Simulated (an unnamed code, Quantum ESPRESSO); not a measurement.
# STM maps of honeycomb AlP, 1 layer, part 3 of 3

Wanted: constant-height and constant-current maps of honeycomb AlP, 1 layer.

Quantum ESPRESSO 7.5; plane-wave DFT, PBE, GBRV ultrasoft pseudopotentials; geometry and cross-check by the unnamed code with PAW datasets.

So far. Step 2 (Relaxation with the unnamed code): The relaxation lowers the energy by 6 meV an atom. Step 4 (Electrostatic potential): The vacuum slopes by 9 meV/Å, alike on both sides: the field of the images of an uncorrected polar slab, so these levels are no clean work functions.

**9. Image for the window 0 to 2.2 eV**

Contents of ildos3.in:

```
&inputpp
  prefix = 'nscf'
  outdir = './out'
  filplot = 'ildos3.dat'
  plot_num = 10
  emin = -2.2501
  emax = -0.0501
/
```

Started as:

```sh
OMP_NUM_THREADS=1 mpirun -n 2 pp.x -in ildos3.in > ildos3.out
```

This step gave:

```
corrugation, 0 to 2.2 eV, current set at 2.5 Å                                   : 1.322 Å
corrugation, 0 to 2.2 eV, current set at 3.5 Å                                   : 1.545 Å
decay constant κ of the states from 0 to 2.2 eV (the density falls as exp(−2κz)) : 0.9285 Å⁻¹
```

Window 0 to 2.2 eV. Table of planar mean of the window's density by height over the top atom:

```tsv
height over the top atom (Å)	planar mean of the window's density (e/Å³)
1.50	0.0223
1.70	0.0157
1.90	0.0109
2.10	0.00749
2.30	0.00513
2.50	0.00351
2.70	0.00241
2.90	0.00166
3.10	0.00114
3.30	7.9e-4
3.50	5.4e-4
3.70	3.8e-4
3.90	2.6e-4
4.10	1.8e-4
4.30	1.3e-4
4.50	8.8e-5
4.70	6.2e-5
4.90	4.3e-5
```

Tip height over the top atom over a1 and a2. Window 0 to 2.2 eV about the Fermi level; constant current, set by the mean density at 2.5 Å.

Ten even steps from '_' (1.60 Å) to '@' (2.92 Å), each cell a mean:
```
========++++++********############################******++++++==========
======++++******########%%%%%%%%%%%%%%%%%%%%########******++++==========
==++++++****######%%%%%%%%%%%%@@@@@@%%%%%%%%%%######******++++==========
++++****######%%%%%%%%@@@@@@@@@@@@@@@@@@%%%%%%%%####****++++++==========
++****######%%%%%%@@@@@@@@@@@@@@@@@@@@@@%%%%%%%%####****++++==========++
****####%%%%%%@@@@@@@@@@@@@@@@@@@@@@@@@@%%%%%%####****++++============++
****####%%%%@@@@@@@@@@@@@@@@@@@@@@@@@@@@%%%%####****++++====----====++++
**####%%%%%%@@@@@@@@@@@@@@@@@@@@@@@@@@%%%%####****++====--------====++**
**##%%%%%%@@@@@@@@@@@@@@@@@@@@@@@@@@%%%%####****++==--::::::::--====++**
####%%%%%%@@@@@@@@@@@@@@@@@@@@@@%%%%%%####**++==--::::......::--====++**
####%%%%%%@@@@@@@@@@@@@@@@@@%%%%%%####****++==--::....____..::::==++++**
####%%%%%%%%@@@@@@@@@@%%%%%%%%####****++==--::..__________....::==++++**
######%%%%%%%%%%%%%%%%%%%%######**++++==::....____________....::==++++**
**######%%%%%%%%%%%%########**++++==--::..________________....::====++**
****##################****++++==--::..____________________..::--====++**
**********##**********++++====--::..______________________..::--====++++
++**************++++++====----::....____________________....::--====++++
++++++++++++++++++======----::::........................::::----======++
==++++++++============--------::::::::::::::::::::::::--------==========
========================================================================
====================++++++++++++++++++++++++++++++++++++++==============
============++++++++++********************************++++++++==========
```
Columns: a1 from 0 to 0.972; rows upwards: a2 from 0 to 0.972.

**10. Cross-check with the unnamed code**

A second code with its own PAW datasets, on the same atoms.

Level of this step: plane-wave DFT, PBE, unnamed-code PAW (unnamed code).

Contents of input.yaml:

```yaml
crystal:
  lattice:
    - [3.94, 0.0, 0.0]
    - [-1.97, 3.4121400909, 0.0]
    - [0.0, 0.0, 16.3]
  atoms:
    - { symbol: P, position: [0.6666666667, 0.3333333333, 0.498545388] }
    - { symbol: Al, position: [0.3333333333, 0.6666666667, 0.501454612] }
kpoints:
  mp_grid: { grid: [18, 18, 1] }
hamiltonian:
  xc: pbe
scf:
  occupations: { method: fermi_dirac, width: 0.05 }
  convergence: { dr2_threshold: 1.0e-08 }
output:
  band_densities:
    - { e_range: [-1.0, 0.0] }
    - { e_range: [0.0, 1.0] }
    - { e_range: [-0.3, 0.0] }
    - { e_range: [0.0, 2.2] }
  write_potential: true
  write_density: true
  volumetric_format: npy
```

Started as:

```sh
dft run input.yaml --threads 2 --pin off --max-ram 4096MiB --backend cpu --events-out ev --progress --plain --runs-dir out
```

Numbers of over 12 decimals in the logs are rounded to 6 here.

The program printed:

```text
[...]
Crystal: 2 atoms, lattice volume = 219.134 Å³
Basis set: ecut = 420 eV, 4363 PW (Γ)
Bands: 8, of which v1, the nominal top of the filled ones, is band 4 counted from 1 (3 counted from 0)
Symmetry: 6 space group operations
[...]
k-points: 37 of 324 (time reversal used)
[...]
SCF iter   1: F=—  HF=-1293.398605 eV  |F-HF|=—  |Δ(HF+E_count)|=         —  Δρ=1.89e-3  dr2=1.77e-2  ethr=1.77e-3  ⟨swp⟩=8.6  Hψ=3368  notcnv=0
[...]
SCF iter   7: F=-1293.395355 eV  HF=-1293.395355 eV  |F-HF|=7.57e-9  |Δ(HF+E_count)|=   7.87e-8  Δρ=1.37e-6  dr2=6.22e-9  ethr=1.25e-10  ⟨swp⟩=6.4  Hψ=1563  notcnv=0
SCF 1 converged in 7 iterations: F = -1293.395355 eV  dr2 = 6.22e-9
[...]
NSCF: frozen V_eff on 8 k-points
WARN: The output density's exchange-correlation potential varies sharply where the density is thin. Do not read a vacuum level from v_tot or v_xc, or from such a field of the output density. On a cell that repeats whose density bears no net charge and no dipole along the vacuum's axis use v_es (v_loc + v_h of the components); under efield.dipole_correction with no amplitude use v_es + v_field, which holds any externa [...]
SCF converged after 7 iterations
Free energy (F): -1293.395355 eV
[...]
Internal energy: -1293.395355 eV  (E = F + TS)
E sigma→0 (E₀):  -1293.395355 eV
Fermi energy:    -2.231671 eV
[...]
--- Band table (eV; the first three rows and the last of 37) ---
[...]
--- Band densities, each state counted as filled ---
  window                                       electrons  max residual (eV)  cut levels
  e_range: [-1, 0]                              0.000000                  -           0
  e_range: [0, 1]                               0.000000                  -           0
  e_range: [-0.3, 0]                            0.000000                  -           0
  e_range: [0, 2.2]                             2.092593             3.5e-4           0
```

Elapsed: 4.4 s, on 2 threads; peak memory 0.47 GiB.

Read from the output:

- free energy: -1293.3954 eV
- Fermi energy: -2.232 eV
- corrugation, 0 to 2.2 eV, current set at 2.5 Å: 1.333 Å
- corrugation, 0 to 2.2 eV, current set at 3.5 Å: 1.577 Å
- decay constant κ of the states from 0 to 2.2 eV (the density falls as exp(−2κz)): 0.9050 Å⁻¹
- apparent barrier height (κ/0.512)², 0 to 2.2 eV: 3.121 eV

Tip height over the top atom over a1 and a2. Window 0 to 2.2 eV about the Fermi level; constant current, set by the mean density at 2.5 Å.

Values in Å, 12 rows by 16 columns, each cell a mean:
```
2.20 2.26 2.36 2.46 2.55 2.62 2.67 2.68 2.68 2.65 2.59 2.52 2.42 2.31 2.23 2.18
2.28 2.40 2.52 2.64 2.72 2.77 2.81 2.81 2.79 2.74 2.66 2.56 2.43 2.30 2.22 2.20
2.39 2.53 2.66 2.76 2.83 2.87 2.89 2.87 2.83 2.76 2.65 2.53 2.38 2.24 2.19 2.24
2.49 2.63 2.75 2.84 2.89 2.91 2.91 2.88 2.81 2.72 2.58 2.42 2.24 2.12 2.15 2.29
2.56 2.70 2.80 2.87 2.90 2.91 2.88 2.82 2.73 2.59 2.40 2.18 1.99 1.96 2.13 2.35
2.58 2.71 2.79 2.85 2.86 2.84 2.79 2.70 2.57 2.37 2.10 1.85 1.75 1.86 2.12 2.38
2.57 2.68 2.75 2.78 2.77 2.73 2.64 2.50 2.30 2.01 1.75 1.64 1.65 1.82 2.12 2.38
2.52 2.60 2.65 2.66 2.62 2.55 2.41 2.20 1.92 1.69 1.61 1.60 1.64 1.83 2.12 2.35
2.42 2.48 2.50 2.48 2.41 2.30 2.11 1.87 1.70 1.62 1.61 1.63 1.69 1.88 2.12 2.30
2.32 2.34 2.34 2.30 2.22 2.11 1.97 1.85 1.79 1.77 1.77 1.80 1.87 2.01 2.14 2.25
2.22 2.22 2.22 2.20 2.18 2.16 2.15 2.15 2.15 2.15 2.14 2.14 2.14 2.16 2.18 2.20
2.17 2.19 2.22 2.27 2.33 2.39 2.43 2.46 2.47 2.46 2.43 2.38 2.33 2.26 2.21 2.18
```
Columns: a1 from 0 to 0.963; rows upwards: a2 from 0 to 0.963.

Tip height over the top atom over a1 and a2. Window 0 to 2.2 eV about the Fermi level; constant current, set by the mean density at 3.5 Å.

Values in Å, 12 rows by 16 columns, each cell a mean:
```
3.38 3.41 3.45 3.50 3.54 3.58 3.61 3.62 3.61 3.60 3.57 3.53 3.48 3.43 3.39 3.37
3.42 3.47 3.53 3.60 3.64 3.68 3.70 3.70 3.68 3.65 3.61 3.55 3.49 3.42 3.39 3.38
3.46 3.54 3.61 3.67 3.72 3.74 3.75 3.74 3.71 3.67 3.60 3.53 3.46 3.39 3.37 3.39
3.51 3.59 3.66 3.72 3.76 3.77 3.77 3.74 3.70 3.64 3.56 3.47 3.38 3.33 3.35 3.41
3.54 3.62 3.69 3.74 3.76 3.77 3.75 3.71 3.65 3.56 3.45 3.35 3.26 3.25 3.32 3.43
3.55 3.63 3.69 3.73 3.73 3.72 3.69 3.63 3.54 3.43 3.29 3.16 3.10 3.18 3.31 3.43
3.55 3.61 3.66 3.68 3.67 3.65 3.59 3.51 3.39 3.23 3.02 2.86 2.92 3.13 3.30 3.44
3.52 3.57 3.60 3.61 3.59 3.54 3.46 3.35 3.19 2.95 2.54 2.46 2.85 3.13 3.30 3.43
3.48 3.51 3.52 3.51 3.47 3.41 3.32 3.19 3.03 2.81 2.62 2.77 3.02 3.20 3.32 3.41
3.43 3.44 3.44 3.42 3.38 3.33 3.26 3.18 3.11 3.06 3.07 3.12 3.20 3.28 3.34 3.39
3.39 3.39 3.39 3.38 3.36 3.35 3.33 3.32 3.31 3.31 3.31 3.32 3.34 3.35 3.37 3.38
3.37 3.38 3.39 3.41 3.43 3.45 3.47 3.48 3.49 3.48 3.47 3.45 3.43 3.40 3.39 3.37
```
Columns: a1 from 0 to 0.963; rows upwards: a2 from 0 to 0.963.

**11. Ground state, with K_POINTS = [8, 8, 1]**

A sensitivity test on the input.

Level of this step: plane-wave DFT, PBE, GBRV ultrasoft pseudopotentials (Quantum ESPRESSO 7.5).

Contents of scf.w0.in:

```
&control
  prefix = 'scf.w0'
  outdir = './out'
  pseudo_dir = './pseudo'
  calculation = 'scf'
  tprnfor = .true.
/
&system
  ibrav = 0
  nat = 2
  ntyp = 2
  ecutwfc = 40
  ecutrho = 200
  occupations = 'smearing'
  smearing = 'gaussian'
  degauss = 0.01
/
&electrons
  conv_thr = 1e-07
  mixing_beta = 0.4
  electron_maxstep = 120
  mixing_mode = 'local-TF'
/
ATOMIC_SPECIES
  P   30.9738  p_pbe_v1.5.uspp.F.UPF
  Al  26.9815  al_pbe_v1.uspp.F.UPF
CELL_PARAMETERS angstrom
  3.93999999999383 0.00000000000000 0.00000000000000
  -1.96999999999691 3.41214009090534 0.00000000000000
  0.00000000000000 0.00000000000000 16.30000000000000
ATOMIC_POSITIONS crystal
  P   0.666666666667 0.333333333333 0.498545388008
  Al  0.333333333333 0.666666666667 0.501454611992
K_POINTS automatic
  8 8 1 0 0 0
```

Started as:

```sh
OMP_NUM_THREADS=1 mpirun -n 2 pw.x -nk 2 -in scf.w0.in > scf.w0.out
```

The program printed:

```text
[banner, memory and clock lines left out]
Program PWSCF v.7.5 starts
[citation notice left out]

[...]
Message from routine setup:
[...]
bravais-lattice index     =            0
     lattice parameter (alat)  =       7.4455  a.u.
     unit-cell volume          =    1478.7926 (a.u.)^3
     number of atoms/cell      =            2
     number of atomic types    =            2
     number of electrons       =         8.00
     number of Kohn-Sham states=            8
     kinetic-energy cutoff     =      40.0000  Ry
     charge density cutoff     =     200.0000  Ry
     scf convergence threshold =      1.0E-07
     mixing beta               =       0.4000
     number of iterations used =            8  local-TF  mixing
     Exchange-correlation= SLA  PW   PBE  PBE
                           (   1   4   3   4   0   0   0)

[...]
PseudoPot. # 1 for P  read from file:
     ./pseudo/p_pbe_v1.5.uspp.F.UPF
     Pseudo is Ultrasoft + core correction, Zval =  5.0
     Generated by new atomic code, or converted to UPF format
     Using radial grid of  903 points,  6 beta functions with:
                l(1) =   0
                l(2) =   0
                l(3) =   1
                l(4) =   1
                l(5) =   2
                l(6) =   2
     Q(r) pseudized with  8 coefficients,  rinner =    1.300   1.300   1.300
                                                       1.300   1.300

     PseudoPot. # 2 for Al read from file:
     ./pseudo/al_pbe_v1.uspp.F.UPF
     Pseudo is Ultrasoft + core correction, Zval =  3.0
     Generated by new atomic code, or converted to UPF format
     Using radial grid of  893 points,  3 beta functions with:
                l(1) =   0
                l(2) =   1
                l(3) =   2
     Q(r) pseudized with  8 coefficients,  rinner =    0.900   0.900   0.900
                                                       0.900   0.900

     atomic species   valence    mass     pseudopotential
     P                 5.00    30.97380     P ( 1.00)
     Al                3.00    26.98150     Al( 1.00)

      6 Sym. Ops. (no inversion) found

[...]
number of k points=    10  Gaussian smearing, width (Ry)=  0.0100
[...]
Dense  grid:    70663 G-vectors     FFT dimensions: (  36,  36, 144)

     Smooth grid:    50351 G-vectors     FFT dimensions: (  30,  30, 125)

     Initial potential from superposition of free atoms

     starting charge       7.9974, renormalised to       8.0000

     negative rho (up, down):  1.342E-04 0.000E+00
     Starting wfcs are    8 randomized atomic wfcs

     Self-consistent Calculation

     iteration #  1     ecut=    40.00 Ry     beta= 0.40
     Davidson diagonalization with overlap
     ethr =  1.00E-02,  avg # of iterations =  4.9

     negative rho (up, down):  7.369E-07 0.000E+00

     total energy              =     -22.25749280 Ry
     estimated scf accuracy    <       0.16301771 Ry

     iteration #  2     ecut=    40.00 Ry     beta= 0.40
[...]
total energy              =     -22.23129292 Ry
     estimated scf accuracy    <       0.07494499 Ry

     iteration #  3     ecut=    40.00 Ry     beta= 0.40
[...]
negative rho (up, down):  2.810E-05 0.000E+00

[...]
total energy              =     -22.24140089 Ry
     estimated scf accuracy    <       0.00493809 Ry

     iteration #  4     ecut=    40.00 Ry     beta= 0.40
[...]
negative rho (up, down):  1.616E-04 0.000E+00

[...]
total energy              =     -22.24102146 Ry
     estimated scf accuracy    <       0.00215514 Ry

     iteration #  5     ecut=    40.00 Ry     beta= 0.40
[...]
total energy              =     -22.24070598 Ry
     estimated scf accuracy    <       0.00113239 Ry

     iteration #  6     ecut=    40.00 Ry     beta= 0.40
[...]
negative rho (up, down):  3.686E-07 0.000E+00

[...]
total energy              =     -22.24069192 Ry
     estimated scf accuracy    <       0.00058425 Ry

[...]
iteration #  9     ecut=    40.00 Ry     beta= 0.40
[...]
negative rho (up, down):  3.291E-04 0.000E+00

[...]
total energy              =     -22.24084651 Ry
     estimated scf accuracy    <       0.00003592 Ry

     iteration # 10     ecut=    40.00 Ry     beta= 0.40
[...]
c_bands:  1 eigenvalues not converged
[...]
negative rho (up, down):  2.208E-04 0.000E+00

[...]
total energy              =     -22.24085623 Ry
     estimated scf accuracy    <       0.00000047 Ry

     iteration # 11     ecut=    40.00 Ry     beta= 0.40
[...]
negative rho (up, down):  1.989E-04 0.000E+00

[...]
total energy              =     -22.24085961 Ry
     estimated scf accuracy    <       0.00000166 Ry

     iteration # 12     ecut=    40.00 Ry     beta= 0.40
[...]
negative rho (up, down):  2.056E-04 0.000E+00

[...]
End of self-consistent calculation

          k = 0.0000 0.0000 0.0000 (  6273 PWs)   bands (ev):

   -13.9988  -5.2944  -4.3497  -4.3497  -1.1062   0.9768   1.1395   1.1395

          k = 0.0000 0.1443 0.0000 (  6357 PWs)   bands (ev):

   -13.8608  -5.2865  -5.1369  -4.5426  -0.4663   0.9204   1.4053   1.6738

[...]
the Fermi energy is    -2.4953 ev

!    total energy              =     -22.24085997 Ry
     estimated scf accuracy    <       0.00000004 Ry
     smearing contrib. (-TS)   =      -0.00000000 Ry
     internal energy E=F+TS    =     -22.24085997 Ry

     The total energy is F=E-TS. E is the sum of the following terms:
     one-electron contribution =     -61.57266570 Ry
     hartree contribution      =      31.92100684 Ry
     xc contribution           =     -10.12941682 Ry
     ewald contribution        =      17.54021572 Ry

     convergence has been achieved in  12 iterations

     negative rho (up, down):  2.056E-04 0.000E+00

     Forces acting on atoms (cartesian axes, Ry/au):

     atom    1 type  1   force =     0.00000000    0.00000000    0.00023923
     atom    2 type  2   force =     0.00000000    0.00000000   -0.00023923

     Total force =     0.000338     Total SCF correction =     0.000119
     SCF correction compared to forces is large: reduce conv_thr to get better values

[...]
```

The changed values were drawn from a wide range, not chosen for quality; the comparison shows what they did here together.

Beside the run it was changed from:

```tsv
quantity	this run	unchanged run	difference
free energy (eV)	-302.6023	-302.6028	4.7e-4
SCF iterations	12	12
```

The free energy moves by +0.23 meV an atom.

**12. Summary of results**

| Property | Result |
| --- | --- |
| corrugation, 0 to 2.2 eV, current set at 2.5 Å | 1.32 Å |
| corrugation, 0 to 2.2 eV, current set at 3.5 Å | 1.55 Å |

What this shows: The largest range of heights, 1.55 Å, belongs to the window 0 to 2.2 eV. The window from -1 to 0 eV holds almost no states: it lies in the gap. The window from 0 to 1 eV holds almost no states: it lies in the gap. Corrugations from the two codes differ by at most 0.03 Å. The images are Tersoff-Hamann maps for an s-wave tip at heights below those of a real microscope, with no tip-induced band bending. The Fermi level lies inside the gap, where the smearing puts it; windows count from there.

[Logs are printed without paths, hosts, clocks, repeated set-up lines and the standing remarks that a program may print on its own settings, such as how far it seeks lower states.]

[Hosts, paths, dates, database ids (printed as entryN), source tags and the programs' standing remarks are cut or masked in the printed files.]

[Maps of the electrostatic potential energy from the unnamed code leave out the sawtooth potential of an applied field or a dipole correction, so their vacuum need not be flat; planar profiles and work functions include it.]
